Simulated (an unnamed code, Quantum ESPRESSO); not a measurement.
# Thickness dependence of honeycomb AsSb, part 4 of 7

Wanted: polarisability and band edges of honeycomb AsSb, layer by layer.

Quantum ESPRESSO 7.5; plane-wave DFT, PBE, PseudoDojo norm-conserving pseudopotentials; geometry by the unnamed code with PAW datasets.

So far. Step 6 (Electrostatic potential, 1 layer): The slope in the vacuum is 0.100 eV/Å for an applied 0.10 V/Å, as it should be. Step 7 (Band structure, 1 layer: no field): Along this path the valence top lies at Γ and the conduction bottom between Γ and M.

## (9) Relaxation with the unnamed code, 2 layers

Level of this step: plane-wave DFT, PBE-D3(BJ), unnamed-code PAW (unnamed code).

System of this step: honeycomb AsSb, 2 layers, AA' stacking. The cell holds 4 atoms: 2 Sb and 2 As. Its edges and angles: a = 3.860 Å, b = 3.860 Å, c = 23.340 Å, α = 90.0°, β = 90.0°, γ = 120.0°. It derives from AsSb. Vacuum lies along c.

input.yaml reads:

```yaml
crystal:
  lattice:
    - [3.86, 0.0, 0.0]
    - [-1.93, 3.3428580586, 0.0]
    - [0.0, 0.0, 23.34]
  atoms:
    - { symbol: Sb, position: [0.6666666667, 0.3333333333, 0.3641816624] }
    - { symbol: As, position: [0.3333333333, 0.6666666667, 0.4293059126] }
    - { symbol: Sb, position: [0.3333333333, 0.6666666667, 0.5706940874] }
    - { symbol: As, position: [0.6666666667, 0.3333333333, 0.6358183376] }
kpoints:
  mp_grid: { grid: [6, 6, 1] }
hamiltonian:
  xc: pbe
  dispersion: d3bj
scf:
  occupations: { method: fermi_dirac, width: 0.05 }
  convergence: { dr2_threshold: 1.0e-08 }
efield:
  axis: 3
  dipole_correction: true
  ramp_position: 0.97
  ramp_width: 0.04
relax:
  f_tol: 0.01
  cell: { fix: [c, alpha, beta] }
output:
  write_potential: true
  write_density: true
  volumetric_format: npy
```

Run with:

```
> dft run input.yaml --threads 4 --pin off --max-ram 8192MiB --backend cpu --events-out ev --progress --plain --runs-dir out
```

Numbers of over 12 decimals in the logs are rounded to 6 here.

The log of the run:

```text
[...]
Crystal: 4 atoms, lattice volume = 301.166 Å³
Basis set: ecut = 420 eV, 5947 PW (Γ), exchange–correlation on 54×54×320 points (8 copies of the dense FFT grid, shifted against one another)
Bands: 36, of which v1, the nominal top of the filled ones, is band 30 counted from 1 (29 counted from 0)
Symmetry: 6 space group operations
[...]
k-points: 7 of 36 (time reversal used)
[...]
SCF iter   1: F=—  HF=-22681.995778 eV  |F-HF|=—  |Δ(HF+E_count)|=         —  Δρ=1.81e-3  dr2=1.12e-1  ethr=1.77e-3  p=-0.074 e·Å  D=-4.42e-2 V/Å  ΔV_dip=1.03 eV  dr2_dipole=5.89e-2  V_vac-E_F(+/−)=4.90/3.87 eV  ⟨swp⟩=8.4  Hψ=1160  notcnv=0
[...]
SCF iter  10: F=-22681.983883 eV  HF=-22681.983883 eV  |F-HF|=2.90e-9  |Δ(HF+E_count)|=   2.77e-8  Δρ=1.04e-6  dr2=6.11e-9  ethr=1.67e-11  p=-0.032 e·Å  D=-1.94e-2 V/Å  ΔV_dip=0.45 eV  dr2_dipole=6.74e-10  V_vac-E_F(+/−)=4.57/4.12 eV  ⟨swp⟩=7.9  Hψ=1748  notcnv=0
SCF 1 converged in 10 iterations: F = -22681.983883 eV  dr2 = 6.11e-9
[...]
relax step   1: F+E_penalty+E_count = -22681.98388317 eV  Δ(F+E_penalty+E_count) = +0.000e0 eV  max|allowed force component| = 4.892e-1 eV/Å  Δτ_max = 0.0000 Å  P = +0.093 GPa  Ω = 301.166 Å³  fix = [c, alpha, beta]  reactions: c +0.667 GPa  (10 SCF iters, accepted)
Crystal: 4 atoms, lattice volume = 301.790 Å³
[...]
SCF iter   9: F=-22682.031916 eV  HF=-22682.031916 eV  |F-HF|=1.42e-8  |Δ(HF+E_count)|=   5.27e-7  Δρ=1.61e-6  dr2=9.53e-9  ethr=1.67e-11  p=-0.034 e·Å  D=-2.05e-2 V/Å  ΔV_dip=0.48 eV  dr2_dipole=9.79e-13  V_vac-E_F(+/−)=4.66/4.18 eV  ⟨swp⟩=7.7  Hψ=1709  notcnv=0
SCF 2 converged in 9 iterations: F = -22682.031916 eV  dr2 = 9.53e-9
relax step   2: F+E_penalty+E_count = -22682.03191629 eV  Δ(F+E_penalty+E_count) = -4.803e-2 eV  max|allowed force component| = 6.857e-1 eV/Å  Δτ_max = 0.1945 Å  P = +0.468 GPa  Ω = 301.790 Å³  energy of the carried Pulay correction = -4.078e-5 eV  fix = [c, alpha, beta]  reactions: c +1.141 GPa  (9 SCF iters, accepted)
Crystal: 4 atoms, lattice volume = 300.643 Å³
Basis set: ecut = 420 eV, 5923 PW (Γ), exchange–correlation on 54×54×320 points (8 copies of the dense FFT grid, shifted against one another)
[...]
SCF iter   9: F=-22682.074641 eV  HF=-22682.074641 eV  |F-HF|=4.49e-9  |Δ(HF+E_count)|=   7.40e-8  Δρ=8.59e-7  dr2=2.41e-9  ethr=1.67e-11  p=-0.037 e·Å  D=-2.21e-2 V/Å  ΔV_dip=0.52 eV  dr2_dipole=3.66e-12  V_vac-E_F(+/−)=4.70/4.19 eV  ⟨swp⟩=7.0  Hψ=1570  notcnv=0
SCF 3 converged in 9 iterations: F = -22682.074641 eV  dr2 = 2.41e-9
relax step   3: F+E_penalty+E_count = -22682.07464124 eV  Δ(F+E_penalty+E_count) = -4.272e-2 eV  max|allowed force component| = 6.764e-2 eV/Å  Δτ_max = 0.0842 Å  P = -0.084 GPa  Ω = 300.643 Å³  energy of the carried Pulay correction = +3.425e-5 eV  fix = [c, alpha, beta]  reactions: c +0.195 GPa  (9 SCF iters, accepted)
[...]
relax step   4: F+E_penalty+E_count = -22682.07996536 eV  Δ(F+E_penalty+E_count) = -5.324e-3 eV  max|allowed force component| = 2.254e-2 eV/Å  Δτ_max = 0.0687 Å  P = -0.154 GPa  Ω = 299.722 Å³  energy of the carried Pulay correction = +9.465e-5 eV  fix = [c, alpha, beta]  reactions: c -0.011 GPa  (9 SCF iters, accepted)
[...]
relax step   5: F+E_penalty+E_count = -22682.08149231 eV  Δ(F+E_penalty+E_count) = -1.527e-3 eV  max|allowed force component| = 1.533e-2 eV/Å  Δτ_max = 0.0206 Å  P = -0.108 GPa  Ω = 298.498 Å³  energy of the carried Pulay correction = +1.752e-4 eV  fix = [c, alpha, beta]  reactions: c -0.033 GPa  (8 SCF iters, accepted)
[...]
relax step   6: F+E_penalty+E_count = -22682.08244221 eV  Δ(F+E_penalty+E_count) = -9.499e-4 eV  max|allowed force component| = 5.414e-3 eV/Å  Δτ_max = 0.0029 Å  P = -0.001 GPa  Ω = 296.521 Å³  energy of the carried Pulay correction = +3.061e-4 eV  fix = [c, alpha, beta]  reactions: c -0.010 GPa  (7 SCF iters, accepted)
[...]
SCF iter   3: F=-22682.082131 eV  HF=-22682.082131 eV  |F-HF|=1.95e-9  |Δ(HF+E_count)|=   2.64e-8  Δρ=1.41e-6  dr2=5.94e-9  ethr=1.67e-11  p=-0.038 e·Å  D=-2.33e-2 V/Å  ΔV_dip=0.54 eV  dr2_dipole=7.96e-10  V_vac-E_F(+/−)=4.73/4.19 eV  ⟨swp⟩=10.9  Hψ=1694  notcnv=0
SCF 7 converged in 3 iterations: F = -22682.082131 eV  dr2 = 5.94e-9
relax step   7: F+E_penalty+E_count = -22682.08213142 eV  Δ(F+E_penalty+E_count) = +3.108e-4 eV  max|allowed force component| = 5.357e-3 eV/Å  Δτ_max = 0.0000 Å  P = -0.001 GPa  Ω = 296.521 Å³  fix = [c, alpha, beta]  reactions: c -0.010 GPa  stress off target by 3.98e-3 GPa on what of the cell is left free  SCF on the basis re-selected at this cell (its energy is not comparable with the rows above)  (3 SCF iters)
basis re-selected at this cell: Δ(F+E_penalty+E_count) = +3.108e-4 eV, ΔP = +0.000 GPa vs the last step (what re-selecting the basis moved, of the pressure what is left beyond the Pulay correction that the steps carried, after the strain that the cell walked since its last selection, with what the two solves' SCF thresholds leave and, on support functions, any second-order correction that the steps lacked; it is no m [...]
SCF converged after 3 iterations
Free energy (F): -22682.082131 eV
[...]
Internal energy: -22682.082123 eV  (E = F + TS)
E sigma→0 (E₀):  -22682.082127 eV
Entropy (-TS):   -0.000008 eV (-0.002 meV/atom)
Fermi energy:    0.643183 eV
Dipole field:    D = -0.023310 V/Å  (p = -0.038197 e·Å, saw-weighted, corrected)
Work function:   Φ+ = 4.7329 eV   Φ− = 4.1888 eV
[...]
--- Forces (eV/Å), atoms counted from 1 ---
  atom   1  Sb    -0.00000000     0.00000000     0.00469174
  atom   2  As     0.00000000    -0.00000000    -0.00535525
  atom   3  Sb     0.00000000    -0.00000000     0.00431662
  atom   4  As     0.00000000     0.00000000    -0.00364453
  max |Σ_I F_I| component: 8.57e-6 eV/Å
--- Stress (GPa, compression-positive) ---
        0.003977      -0.000000      -0.000000
       -0.000000       0.003977       0.000000
       -0.000000       0.000000      -0.010086
  P = ⅓ Tr σ = -0.0007 GPa (-0.007 kbar)
--- Band table (eV; the first three rows and the last of 7) ---
  k-point 0: bands = [... 26 lower, -0.0764, -0.0610, 0.1350, 0.1350, 1.6848, 2.1923, 3.2447, 3.2447, ... 2 higher]
  k-point 1: bands = [... 26 lower, -1.0015, -0.6618, -0.4516, 0.0475, 1.9810, 2.3176, 3.5361, 3.7254, ... 2 higher]
  k-point 2: bands = [... 26 lower, -1.4574, -1.2483, -1.1491, -0.4967, 1.1832, 1.7787, 3.2057, 3.8568, ... 2 higher]
  k-point 6: bands = [... 26 lower, -2.3980, -2.0084, -1.7993, -1.4587, 1.3950, 1.9038, 3.4440, 3.5741, ... 2 higher]
--- Relaxed structure (6 steps of the walk, 6 accepted, 1 SCFs on fresh bases) ---
[...]
cell:  # Å, volume = 296.5215 Å³
    - [3.830119, 0.0, 0]
    - [-1.915060, 3.316981, 0]
    - [0, 0, 23.34]
  atoms:
    - { symbol: Sb, position: [0.666667, 0.333333, 0.351749] }
    - { symbol: As, position: [0.333333, 0.666667, 0.416732] }
    - { symbol: Sb, position: [0.333333, 0.666667, 0.583272] }
    - { symbol: As, position: [0.666667, 0.333333, 0.648247] }
```

Wall time 23 s (4 threads of Intel Xeon at 2.70GHz, shared host); peak memory 0.65 GiB.

The steps of the relaxation:

```tsv
step	energy less that of the first step (eV)	largest force component (eV/Å)	pressure (GPa)	volume (Å³)
1	0.0000	0.4892	0.09	301.17
2	-0.0480	0.6857	0.47	301.79
3	-0.0908	0.0676	-0.08	300.64
4	-0.0961	0.0225	-0.15	299.72
5	-0.0976	0.0153	-0.11	298.50
6	-0.0986	0.0054	0.00	296.52
7*	-0.0982	0.0054	0.00	296.52
```

Relaxation steps marked * repeat the geometry before them on a plane-wave basis chosen anew for their cell, so energy and pressure can jump there.

Forces are held to the 6 operations that the run works with; a distortion that breaks them can't arise in this run.

```tsv
cell as run	before	after	change
a (Å)	3.860	3.830	-0.8 %
b (Å)	3.860	3.830	-0.8 %
```

The atoms that moved most (Å, along periodic axes as changes of fractional coordinates times the final cell, across vacuum about the mean position):

```tsv
atom	dx	dy	dz	length
Sb3	0.000	0.000	0.294	0.294
As2	0.000	0.000	-0.293	0.293
Sb1	0.000	0.000	-0.290	0.290
As4	0.000	0.000	0.290	0.290
```

The relaxed structure:

```xyz
4
Lattice="3.8301 0.0000 0.0000 -1.9151 3.3170 0.0000 0.0000 0.0000 23.3400" Properties=species:S:1:pos:R:3
Sb    1.9151    1.1057    8.2098
As    0.0000    2.2113    9.7265
Sb    0.0000    2.2113   13.6136
As    1.9151    1.1057   15.1301
```

This step gave:

* free energy: -22682.0821 eV
* Fermi energy: 0.6432 eV
* gap by band count: 1.048 eV
* dipole along the normal: -0.03820 e·Å
* vacuum level at the upper face over a Fermi level inside the gap: 4.733 eV
* vacuum level at the lower face over a Fermi level inside the gap: 4.189 eV

## (10) Self-consistent run, 2 layers: no field

Level of this step: plane-wave DFT, PBE, PseudoDojo norm-conserving pseudopotentials (Quantum ESPRESSO 7.5).

n2.f0.in reads:

```
&control
  prefix = 'n2.f0'
  outdir = './out'
  pseudo_dir = './pseudo'
  calculation = 'scf'
  tprnfor = .true.
  tefield = .true.
  dipfield = .true.
/
&system
  ibrav = 0
  nat = 4
  ntyp = 2
  ecutwfc = 76
  ecutrho = 304
  occupations = 'smearing'
  smearing = 'fd'
  degauss = 0.004
  edir = 3
  emaxpos = 0.97
  eopreg = 0.04
  eamp = 0.0
  nbnd = 34
/
&electrons
  conv_thr = 1e-09
  mixing_beta = 0.4
  electron_maxstep = 120
  mixing_mode = 'plain'
/
ATOMIC_SPECIES
  Sb  121.7600  Sb.dojo-sr-pbe-0.4.1-standard.upf
  As  74.9216  As.dojo-sr-pbe-0.4.1-standard.upf
CELL_PARAMETERS angstrom
  3.83011946532400 0.00000000000000 -0.00000000000000
  -1.91505973266200 3.31698075649986 -0.00000000000000
  -0.00000000000000 -0.00000000000000 23.34000000000000
ATOMIC_POSITIONS crystal
  Sb  0.666666666667 0.333333333333 0.351748973688
  As  0.333333333333 0.666666666667 0.416731569403
  Sb  0.333333333333 0.666666666667 0.583272352013
  As  0.666666666667 0.333333333333 0.648247104896
K_POINTS automatic
  6 6 1 0 0 0
```

Run with:

```
> OMP_NUM_THREADS=1 mpirun -n 4 pw.x -nk 2 -in n2.f0.in > n2.f0.out
```

The log of the run:

```text
[banner, memory and clock lines left out]
Program PWSCF v.7.5 starts
[...]
number of electrons       =        60.00
     number of Kohn-Sham states=           34
     kinetic-energy cutoff     =      76.0000  Ry
     charge density cutoff     =     304.0000  Ry
[...]
number of k points=    20  Fermi-Dirac smearing, width (Ry)=  0.0040
[...]
Dense  grid:   178907 G-vectors     FFT dimensions: (  45,  45, 250)
[...]
negative rho (up, down):  2.451E-05 0.000E+00
[...]
Starting wfcs are   36 randomized atomic wfcs
[...]
negative rho (up, down):  1.115E-05 0.000E+00
[...]
estimated scf accuracy    <       0.11147024 Ry
[...]
negative rho (up, down):  9.511E-06 0.000E+00
[...]
estimated scf accuracy    <       1.99569080 Ry
[...]
negative rho (up, down):  4.636E-06 0.000E+00
[...]
estimated scf accuracy    <       0.01825619 Ry
[...]
negative rho (up, down):  6.780E-07 0.000E+00
[...]
estimated scf accuracy    <       0.01324963 Ry
[...]
negative rho (up, down):  2.651E-07 0.000E+00
[...]
estimated scf accuracy    <       0.00387452 Ry
[...]
negative rho (up, down):  1.937E-08 0.000E+00
[...]
estimated scf accuracy    <       0.00163864 Ry
[...]
estimated scf accuracy    <       0.00041596 Ry
[...]
estimated scf accuracy    <       0.00003061 Ry
[...]
estimated scf accuracy    <       0.00000289 Ry
[...]
estimated scf accuracy    <       0.00000104 Ry
[...]
estimated scf accuracy    <       0.00000004 Ry
[...]
Total length         42.3420 bohr
[...]
estimated scf accuracy    <       0.00000001 Ry
[...]
Computed dipole along edir(3) :
        Dipole               -0.0690 Ry au,         -0.1754 Debye
        Dipole field         -0.0004 Ry au,
        Potential amp.        0.0367 Ry
        Total length         42.3420 bohr
[...]
the Fermi energy is     0.7651 ev
!    total energy              =    -788.06330996 Ry
     estimated scf accuracy    <          3.6E-10 Ry
     smearing contrib. (-TS)   =      -0.00000154 Ry
     internal energy E=F+TS    =    -788.06330842 Ry
[...]
one-electron contribution =   -2934.93699239 Ry
     hartree contribution      =    1477.24610416 Ry
     xc contribution           =    -185.87281455 Ry
     ewald contribution        =     855.50036446 Ry
     electric field correction =       0.00002990 Ry
     convergence has been achieved in  13 iterations
[...]
Total force =     0.005200     Total SCF correction =     0.000072
[...]
```

Numbers from this step:

```
free energy                          : -10722.1476 eV
Fermi energy                         : 0.7651 eV
dipole along the normal              : -0.03652 e·Å
valence top, on the run's zero       : 0.2539 eV
conduction bottom, on the run's zero : 1.302 eV
```

## (11) Potential by pp.x, 2 layers

n2.f0.pot.in reads:

```
&inputpp
  prefix = 'n2.f0'
  outdir = './out'
  filplot = 'n2.f0.pot.dat'
  plot_num = 11
/
```

Run with:

```
> OMP_NUM_THREADS=1 mpirun -n 4 pp.x -in n2.f0.pot.in > n2.f0.pot.out
```

This step gave:

* slope of the potential above: 9.06e-5 eV/Å
* upper vacuum line continued to the top atoms, over the valence top: 5.246 eV
* slope of the potential below: -1.47e-4 eV/Å
* lower vacuum line continued to the bottom atoms, over the valence top: 4.726 eV
* vacuum level at the upper face over the valence top of the mesh: 5.246 eV
* vacuum level at the lower face over the valence top of the mesh: 4.726 eV

## (12) Ground state, 2 layers: field 0.1 V/Å

n2.f1.in, as its differences from the input of step 10:

```diff
@@ -1,3 +1,3 @@
 &control
-  prefix = 'n2.f0'
+  prefix = 'n2.f1'
   outdir = './out'
@@ -21,3 +21,3 @@
   eopreg = 0.04
-  eamp = 0.0
+  eamp = 0.00194469
   nbnd = 34
@@ -29,2 +29,3 @@
   mixing_mode = 'plain'
+  startingpot = 'file'
 /
```

Run with:

```
> cp -r out/n2.f0.save out/n2.f1.save
> OMP_NUM_THREADS=1 mpirun -n 4 pw.x -nk 2 -in n2.f1.in > n2.f1.out
```

The log of the run:

```text
[banner, memory and clock lines left out]
Program PWSCF v.7.5 starts
[...]
number of electrons       =        60.00
     number of Kohn-Sham states=           34
     kinetic-energy cutoff     =      76.0000  Ry
     charge density cutoff     =     304.0000  Ry
[...]
number of k points=    20  Fermi-Dirac smearing, width (Ry)=  0.0040
[...]
Dense  grid:   178907 G-vectors     FFT dimensions: (  45,  45, 250)
     The initial density is read from file :
[...]
Starting wfcs are   36 randomized atomic wfcs
[...]
estimated scf accuracy    <       0.01789125 Ry
[...]
estimated scf accuracy    <       0.14857685 Ry
[...]
estimated scf accuracy    <       0.00010838 Ry
[...]
estimated scf accuracy    <       0.00001575 Ry
[...]
estimated scf accuracy    <       0.00000559 Ry
[...]
estimated scf accuracy    <       0.00000026 Ry
[...]
estimated scf accuracy    <       0.00000005 Ry
[...]
estimated scf accuracy    <       0.00000001 Ry
[...]
Computed dipole along edir(3) :
        Dipole                0.0480 Ry au,          0.1219 Debye
        Dipole field          0.0003 Ry au,
        E field amplitude [Ha a.u.]:  1.9447E-03
        Potential amp.        0.1392 Ry
        Total length         42.3420 bohr
[...]
the Fermi energy is     0.7789 ev
!    total energy              =    -788.06326922 Ry
     estimated scf accuracy    <          2.4E-10 Ry
     smearing contrib. (-TS)   =      -0.00000225 Ry
     internal energy E=F+TS    =    -788.06326697 Ry
[...]
one-electron contribution =   -2934.89807118 Ry
     hartree contribution      =    1477.20670522 Ry
     xc contribution           =    -185.87209336 Ry
     ewald contribution        =     855.50036446 Ry
     electric field correction =      -0.00017212 Ry
     convergence has been achieved in   9 iterations
[...]
Total force =     0.005163     Total SCF correction =     0.000082
[...]
```

This step gave:

| Item | Value |
| --- | --- |
| free energy | -10722.1470 eV |
| Fermi energy | 0.7789 eV |
| dipole along the normal | 0.02538 e·Å |
| valence top, on the run's zero | 0.3049 eV |
| conduction bottom, on the run's zero | 1.292 eV |
| gap by band count | 0.9873 eV |

## (13) Electrostatic potential, 2 layers

n2.f1.pot.in reads:

```
&inputpp
  prefix = 'n2.f1'
  outdir = './out'
  filplot = 'n2.f1.pot.dat'
  plot_num = 11
/
```

Run with:

```
> OMP_NUM_THREADS=1 mpirun -n 4 pp.x -in n2.f1.pot.in > n2.f1.pot.out
```

This step gave:

| Item | Value |
| --- | --- |
| slope of the potential above | 0.1001 eV/Å |
| upper vacuum line continued to the top atoms, over the valence top | 5.120 eV |
| slope of the potential below | 0.09981 eV/Å |
| lower vacuum line continued to the bottom atoms, over the valence top | 4.789 eV |

The slope in the vacuum is 0.100 eV/Å for an applied 0.10 V/Å, as it should be.

(Continued in part 5 of 7.)

[Logs are printed without paths, hosts, clocks, repeated set-up lines and the standing remarks that a program may print on its own settings, such as how far it seeks lower states.]

[Hosts, paths, dates, database ids (printed as entryN), source tags and the programs' standing remarks are cut or masked in the printed files.]

[Maps of the electrostatic potential energy from the unnamed code leave out the sawtooth potential of an applied field or a dipole correction, so their vacuum need not be flat; planar profiles and work functions include it.]
